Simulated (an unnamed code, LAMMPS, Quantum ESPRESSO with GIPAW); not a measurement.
# NMR parameters of a model of aluminoborate glass, Al6B6Li6O21, part 3 of 3

LAMMPS, the unnamed code and Quantum ESPRESSO with GIPAW; PBEsol.

So far. Step 3 (Electric field gradients): The largest coupling is 14.2 MHz, on Al5 (Al[4]).

**5. GIPAW: job nmr**

Level of this step: DFT, PBEsol, plane-wave PAW (pslibrary 1.0.0 recipes), scalar-relativistic, GIPAW shieldings (Quantum ESPRESSO with GIPAW).

Linear response to a magnetic field of long wavelength gives the induced current, and from it the shielding tensor of every atom at once.

The input, nmr.in:

```
&inputgipaw
  job = 'nmr'
  prefix = 'x'
  tmp_dir = './tmp/'
  restart_mode = 'from_scratch'
  verbosity = 'low'
  q_gipaw = 0.01
  spline_ps = .true.
  conv_threshold = 1.0d-12
  use_nmr_macroscopic_shape = .true.
  pawproj(1) = .true.
  pawproj(2) = .true.
  pawproj(3) = .true.
  pawproj(4) = .true.
/
```

Launch:

```
$ mpirun -np 4 gipaw.x -in nmr.in > nmr.out
```

Log:

```text
[banner, memory and clock lines left out]
[a note of our patched build left out]

     Parallelizing q-star over 1 images

     IMPORTANT: XC functional enforced from input :
     Exchange-correlation= PBESOL
                           (   1   4  10   8   0   0   0)
     Any further DFT definition will be discarded
     Please, verify this is what you really want

     Check: negative core charge=   -0.000003

     negative rho (up, down):  8.498E-05 0.000E+00
[...]
alpha_pv=     85.6910 eV

     spline_ps is .false., expect some extrapolation errors

     q-space interpolation up to    60.00 Rydberg

     GIPAW job: nmr
     NMR macroscopic correction: yes
             0.6667          0.0000          0.0000
             0.0000          0.6667          0.0000
             0.0000          0.0000          0.6667
[...]
Computing the magnetic susceptibility     isolve=0    ethr=  0.1000E-11
     Starting from scratch
     k-point #    1 of     1      pool #  1

     End of magnetic susceptibility calculation

     f-sum rule (1st term):
          -162.6569          0.1814          0.1666
             0.1846       -162.7289          0.1106
             0.1786          0.1091       -162.7207

     f-sum rule (2nd term):
            -3.2683          0.0086         -0.0232
             0.0091         -3.3032          0.0020
            -0.0232          0.0031         -3.2776

     f-sum rule (should be  -166.0008):
          -165.9252          0.1900          0.1434
             0.1937       -166.0321          0.1126
             0.1554          0.1123       -165.9983

[... susceptibilities left out ...]
     Contributions to the NMR chemical shifts: -------------------------------

     Macroscopic shape contribution in ppm:                    7.96
             8.1683         -0.0372          0.0003
            -0.0761          7.6913         -0.0598
             0.0233         -0.0556          8.0133

     Core contribution in ppm:

     Atom  1  Al  pos: (  0.677802  0.914442  0.446344)  core sigma:         765.91
     Atom  2  Al  pos: (  0.788626  0.584089  0.230636)  core sigma:         765.91
     Atom  3  Al  pos: (  0.231853  0.596235  0.973418)  core sigma:         765.91
     Atom  4  Al  pos: (  0.337583  0.734623  0.638736)  core sigma:         765.91
     Atom  5  Al  pos: (  0.126601  0.207304  0.859314)  core sigma:         765.91
     Atom  6  Al  pos: (  0.986911  0.153018  0.317371)  core sigma:         765.91
     Atom  7  B   pos: (  0.101499  0.809688  0.196676)  core sigma:         164.77
     Atom  8  B   pos: (  0.306266  0.417155  0.349436)  core sigma:         164.77
     Atom  9  B   pos: (  0.541809  0.191864  0.806408)  core sigma:         164.77
     Atom 10  B   pos: (  0.790563  0.241816  0.022783)  core sigma:         164.77
     Atom 11  B   pos: (  0.977972  0.893955  0.682136)  core sigma:         164.77
     Atom 12  B   pos: (  0.647301  0.310720  0.474581)  core sigma:         164.77
     Atom 13  Li  pos: (  0.057116  0.495568  0.581215)  core sigma:           0.00
     Atom 14  Li  pos: (  0.680852  0.569308  0.723495)  core sigma:           0.00
     Atom 15  Li  pos: (  0.313624  0.126391  0.522994)  core sigma:           0.00
     Atom 16  Li  pos: (  0.499206  0.289217  0.133702)  core sigma:           0.00
     Atom 17  Li  pos: (  0.409642  0.730742  0.290501)  core sigma:           0.00
     Atom 18  Li  pos: (  0.520336  0.857560  1.000441)  core sigma:           0.00
     Atom 19  O   pos: (  0.008752  0.078918  0.695902)  core sigma:         270.50
     Atom 20  O   pos: (  0.299108  0.578728  0.462625)  core sigma:         270.50
     Atom 21  O   pos: (  0.443812  0.654462  0.837596)  core sigma:         270.50
     Atom 22  O   pos: (  0.322632  0.459234  0.155504)  core sigma:         270.50
     Atom 23  O   pos: (  0.361751  0.151598  0.822489)  core sigma:         270.50
[...]
Atom 15  Li  pos: (  0.313624  0.126391  0.522994)  Total sigma:          87.48
[...]
Li     15    anisotropy:      9.58    eta:    0.3809
[...]
Atom 16  Li  pos: (  0.499206  0.289217  0.133702)  Total sigma:          86.55
[...]
Li     16    anisotropy:      8.37    eta:    0.9656
[...]
Atom 17  Li  pos: (  0.409642  0.730742  0.290501)  Total sigma:          86.81
[...]
Li     17    anisotropy:     -8.75    eta:    0.5981
[...]
Atom 18  Li  pos: (  0.520336  0.857560  1.000441)  Total sigma:          88.62
[...]
Li     18    anisotropy:      6.53    eta:    0.9192
[...]
Atom 19  O   pos: (  0.008752  0.078918  0.695902)  Total sigma:         165.01
[...]
O      19    anisotropy:   -117.42    eta:    0.9396
[...]
Atom 20  O   pos: (  0.299108  0.578728  0.462625)  Total sigma:         211.48
[...]
O      20    anisotropy:     39.49    eta:    0.3676
[...]
Atom 21  O   pos: (  0.443812  0.654462  0.837596)  Total sigma:         197.88
[...]
O      21    anisotropy:    -31.08    eta:    0.7236
[...]
Atom 22  O   pos: (  0.322632  0.459234  0.155504)  Total sigma:         183.31
[...]
O      22    anisotropy:    -40.73    eta:    0.2416
[...]
Atom 23  O   pos: (  0.361751  0.151598  0.822489)  Total sigma:         159.44
[...]
O      23    anisotropy:   -138.07    eta:    0.8454
[...]
Atom 24  O   pos: (  0.631947  0.291046  0.677645)  Total sigma:         140.84
[...]
O      24    anisotropy:   -103.78    eta:    0.7062
[...]
Atom 25  O   pos: (  0.004672  0.654377  0.147041)  Total sigma:         161.17
[...]
O      25    anisotropy:    -92.82    eta:    0.7245
[...]
Atom 26  O   pos: (  0.116545  0.775065  0.726896)  Total sigma:         158.32
[...]
O      26    anisotropy:   -122.21    eta:    0.2693
[...]
Atom 27  O   pos: (  0.145009  0.303985  0.400240)  Total sigma:         219.13
[...]
O      27    anisotropy:     28.73    eta:    0.3206
[...]
Atom 28  O   pos: (  0.757393  0.473724  0.444868)  Total sigma:         195.18
[...]
O      28    anisotropy:    -52.42    eta:    0.1105
[...]
Atom 29  O   pos: (  0.966114  0.175099  0.063275)  Total sigma:         176.23
[...]
O      29    anisotropy:    118.73    eta:    0.9815
[...]
Atom 30  O   pos: (  0.470372  0.294276  0.388484)  Total sigma:         187.33
[...]
O      30    anisotropy:    -40.72    eta:    0.3777
[...]
Atom 31  O   pos: (  0.654410  0.125374  0.952979)  Total sigma:         143.33
[...]
O      31    anisotropy:     89.46    eta:    0.5701
[...]
Atom 32  O   pos: (  0.657497  0.784506  0.238890)  Total sigma:         230.21
[...]
O      32    anisotropy:     47.04    eta:    0.6772
[...]
Atom 33  O   pos: (  0.110862  0.438178  0.831694)  Total sigma:         195.81
[...]
O      33    anisotropy:     50.96    eta:    0.7494
[...]
Atom 34  O   pos: (  0.732739  0.410813  0.068598)  Total sigma:         144.69
[...]
O      34    anisotropy:    141.75    eta:    0.9591
[...]
Atom 35  O   pos: (  0.809932  0.824505  0.629330)  Total sigma:         178.93
[...]
O      35    anisotropy:   -105.14    eta:    0.5119
[...]
Atom 36  O   pos: (  0.259570  0.827526  0.097317)  Total sigma:         147.71
[...]
O      36    anisotropy:   -123.71    eta:    0.6093
[...]
Atom 37  O   pos: (  0.047521  0.923767  0.333289)  Total sigma:         173.80
[...]
O      37    anisotropy:    113.01    eta:    0.9485
[...]
Atom 38  O   pos: (  0.450561  0.909816  0.520939)  Total sigma:         216.42
[...]
O      38    anisotropy:     37.17    eta:    0.8410
[...]
Atom 39  O   pos: (  0.755110  0.144297  0.395639)  Total sigma:         179.56
[...]
O      39    anisotropy:     58.59    eta:    0.3561
[...]
```

This build of gipaw.x prints that it isn't audited and that its numbers are no references by themselves.

The f-sum rule, a check on cutoff and mesh, is missed by at most 0.076 electrons on its diagonal, or 0.002 an atom. Its off-diagonal terms don't vanish on a single k-point.

**6. Sites, surroundings and shifts**

To read the numbers as a spectroscopist would, each atom is sorted by its first and second neighbours.

The shape term of the log (7.96 ppm) is taken off the shieldings. Neighbours count within bond cut-offs, each next neighbour once, also across a shared edge; Qn counts bridges to any network cation, and angles are those at anions between two network cations; modifiers count anions within a fixed reach (Li 2.6, Na and Ca 3.0, Sr 3.2, Ba 3.4, K 3.45 Å to O), and bonds to H stay out of an anion's mean; (×n) marks like atoms. Qn is a tetrahedron with n bridging anions; a number in brackets is a coordination number. C_Q is for 27Al, 11B, 7Li and 17O.

```
atom      surroundings                                                  further  mean bond (Å)  bridge angle (°)  σ_iso (ppm)  span (ppm)  C_Q (MHz)   η_Q
 Al1             Al[4]                  next 3 Al, 2 B (an anion bridges three)          1.783               122        478.5        18.4       4.88  0.85
 Al2             Al[4]                  next 2 Al, 3 B (an anion bridges three)          1.770               126        478.7        48.0      11.15  0.11
 Al3             Al[5]  next 3 Al, 2 B (an anion bridges three) (a shared edge)          1.906               115        517.6        50.7     -10.20  0.95
 Al4             Al[4]                                           next 2 Al, 2 B          1.751               131        476.0        52.7      -6.90  0.83
 Al5             Al[4]                  next 2 Al, 3 B (an anion bridges three)          1.787               136        493.0        95.5     -14.18  0.85
 Al6             Al[4]                  next 2 Al, 4 B (an anion bridges three)          1.776               136        490.1        88.4     -12.13  0.95
  B7              B[3]       next 3 Al (an anion bridges three) (a shared edge)          1.372               111         67.6        16.3       2.50  0.11
  B8              B[4]                                           next 3 Al, 1 B          1.478               147         87.4         8.8      -0.47  0.90
  B9              B[3]                                           next 1 Al, 2 B          1.383               138         72.5        36.3       2.43  0.38
 B10              B[3]                  next 3 Al, 1 B (an anion bridges three)          1.386               128         67.1        21.5       2.69  0.20
 B11              B[3]                                                next 3 Al          1.377               130         68.7         9.2       2.70  0.05
 B12              B[4]                  next 3 Al, 2 B (an anion bridges three)          1.488               134         86.4        15.9      -0.78  0.81
Li13             Li[5]                                                        -          2.153                 -        80.44         7.2      0.185  0.08
Li14             Li[4]                                                        -          2.134                 -        81.28         7.9     -0.265  0.52
Li15             Li[5]                                                        -          2.126                 -        79.52        10.8      0.230  0.81
Li16             Li[4]                                                        -          1.942                 -        78.59        10.8     -0.159  0.84
Li17             Li[5]                                                        -          2.027                 -        78.85        10.2      0.153  0.94
Li18             Li[4]                                                        -          2.081                 -        80.66         8.7      0.209  0.28
 O19   bridging Al-O-B                                                near 1 Li          1.560               131        157.1           -       4.39  0.96
 O20   bridging Al-O-B                                                near 2 Li          1.592               162        203.5           -      -5.05  0.14
 O21  bridging Al-O-Al                                                near 2 Li          1.819                99        189.9           -       2.09  0.80
 O22   bridging Al-O-B                                                near 2 Li          1.624               144        175.4           -      -5.05  0.29
 O23   bridging Al-O-B                                                near 1 Li          1.570               154        151.5           -      -5.01  0.70
 O24    bridging B-O-B                                                near 1 Li          1.427               141        132.9           -      -6.38  0.90
 O25    O on 3 (AlAlB)                                                        -          1.763                 -        153.2           -      -3.28  0.43
 O26   bridging Al-O-B                                                near 1 Li          1.569               134        150.4           -       4.76  0.79
 O27   bridging Al-O-B                                                near 2 Li          1.598               144        211.2           -      -4.77  0.04
 O28   bridging Al-O-B                                                near 2 Li          1.615               125        187.2           -      -4.71  0.33
 O29    O on 3 (AlAlB)                                                        -          1.729                 -        168.3           -       6.43  0.29
 O30    bridging B-O-B                                                near 2 Li          1.484               137        179.4           -      -6.37  0.33
 O31    bridging B-O-B                                                near 2 Li          1.420               118        135.4           -      -5.25  0.58
 O32  bridging Al-O-Al                                                near 2 Li          1.773               115        222.3           -       2.69  0.68
 O33  bridging Al-O-Al                                                near 1 Li          1.745               123        187.9           -      -2.53  0.72
 O34   bridging Al-O-B                                                near 1 Li          1.565               138        136.7           -       4.36  0.96
 O35   bridging Al-O-B                                                near 1 Li          1.580               124        171.0           -       4.13  1.00
 O36   bridging Al-O-B                                                near 2 Li          1.650                94        139.8           -      -2.70  0.48
 O37   bridging Al-O-B                                                        -          1.548               128        165.8           -      -4.11  0.80
 O38  bridging Al-O-Al                                                near 2 Li          1.749               128        208.5           -      -2.34  0.59
 O39    O on 3 (AlAlB)                                                        -          1.720                 -        171.6           -       4.54  0.65
```

Gathered by surroundings (P_Q = |C_Q| (1 + η²/3)^½):

```
nucleus      surroundings  atoms  scale  mean (ppm)     range (ppm)  mean P_Q (MHz)
   27Al             Al[4]      5  σ_iso       483.3  476.0 to 493.0           10.78
   27Al             Al[5]      1  σ_iso       517.6               -           11.63
    11B              B[3]      4  σ_iso        69.0    67.1 to 72.5            2.60
    11B              B[4]      2  σ_iso        86.9    86.4 to 87.4            0.70
    7Li             Li[5]      3  σ_iso       79.60  78.85 to 80.44           0.205
    7Li             Li[4]      3  σ_iso       80.18  78.59 to 81.28           0.222
    17O    bridging B-O-B      3  σ_iso       149.2  132.9 to 179.4            6.41
    17O    O on 3 (AlAlB)      3  σ_iso       164.4  153.2 to 171.6            4.92
    17O   bridging Al-O-B     11  σ_iso       168.1  136.7 to 211.2            4.77
    17O  bridging Al-O-Al      4  σ_iso       202.1  187.9 to 222.3            2.60
```

**7. Results**

```yaml
non_bridging_anions_per_network_cation: 0.00
share_of_four_coordinate_boron: 2 of 6
27al_al_with_4_neighbours: 5 atoms, mean σ_iso 483.3 ppm, mean P_Q 10.78 MHz
27al_al_with_5_neighbours: 1 atom, mean σ_iso 517.6 ppm, mean P_Q 11.63 MHz
11b_b_with_3_neighbours: 4 atoms, mean σ_iso 69.0 ppm, mean P_Q 2.60 MHz
11b_b_with_4_neighbours: 2 atoms, mean σ_iso 86.9 ppm, mean P_Q 0.70 MHz
7li_li_with_5_neighbours: 3 atoms, mean σ_iso 79.60 ppm, mean P_Q 0.20 MHz
7li_li_with_4_neighbours: 3 atoms, mean σ_iso 80.18 ppm, mean P_Q 0.22 MHz
17o_bridging_b_o_b: 3 atoms, mean σ_iso 149.2 ppm, mean P_Q 6.41 MHz
17o_o_on_3_alalb: 3 atoms, mean σ_iso 164.4 ppm, mean P_Q 4.92 MHz
17o_bridging_al_o_b: 11 atoms, mean σ_iso 168.1 ppm, mean P_Q 4.77 MHz
17o_bridging_al_o_al: 4 atoms, mean σ_iso 202.1 ppm, mean P_Q 2.60 MHz
```

What this shows: The 39 atoms fall into 10 classes of surroundings; 27Al covers σ_iso 476.0 to 517.6 ppm over Al[4] and Al[5]. Higher coordination shields Al: the mean shift (read from the shieldings) drops by 34 ppm for each further neighbour, judged on single atoms in some classes. Higher coordination shields B: the mean shift (read from the shieldings) drops by 18 ppm for each further neighbour. Planar BO3 has the far larger coupling (P_Q 2.6 against 0.7 MHz), which broadens its line and pulls it towards the narrow BO4 line, the more so the weaker the magnet. The 7Li shift (read from the shieldings) falls as the mean bond lengthens (correlation -0.78 over 6 atoms). Over the 5 sites of class Al[4], σ_iso rises with the mean bridging angle, by 1.0 ppm for each degree (correlation +0.79; few points, so a rough guide). The cell shrank by 6.4 % in volume. The shares of structural units belong to this one small cell, cooled at 10 K/ps, and are not those of a real glass; strain and the lack of motion tend to raise C_Q of tetrahedral and modifier sites. The cell's shape was held, which leaves principal stresses that differ by up to 5.6 GPa. In tests on four oxide crystals this set-up gave field gradients 4 to 9 % above those of a second PAW code at oxygen, and 6 % below at Al in corundum. The response used a single k-point, (¼, ¼, ¼). In tests on three oxide cells of about 25 atoms that left errors of 1 to 3.5 ppm on Si and Al, under 1 ppm on B, Li and H and 5 to 12 ppm on O (r.m.s., against a shifted 2×2×2 mesh); other nuclei were not tested. Spans missed by up to 10 ppm on Si and Al and by tens of ppm on O, so none are given for anions.

[Banner, clock, file and message-heading lines were taken out of the pw.x and gipaw.x logs.]

[Logs are printed without paths, hosts, clocks, repeated set-up lines and the standing remarks that a program may print on its own settings, such as how far it seeks lower states.]

[Hosts, paths, dates, database ids (printed as entryN), source tags and the programs' standing remarks are cut or masked in the printed files.]

[Where a shifted k mesh is named, it is that of the shielding runs; field gradients and relaxations by the unnamed code can have run on the unshifted mesh.]

[This study's Quantum ESPRESSO runs used a patched development version (8.0dev).]
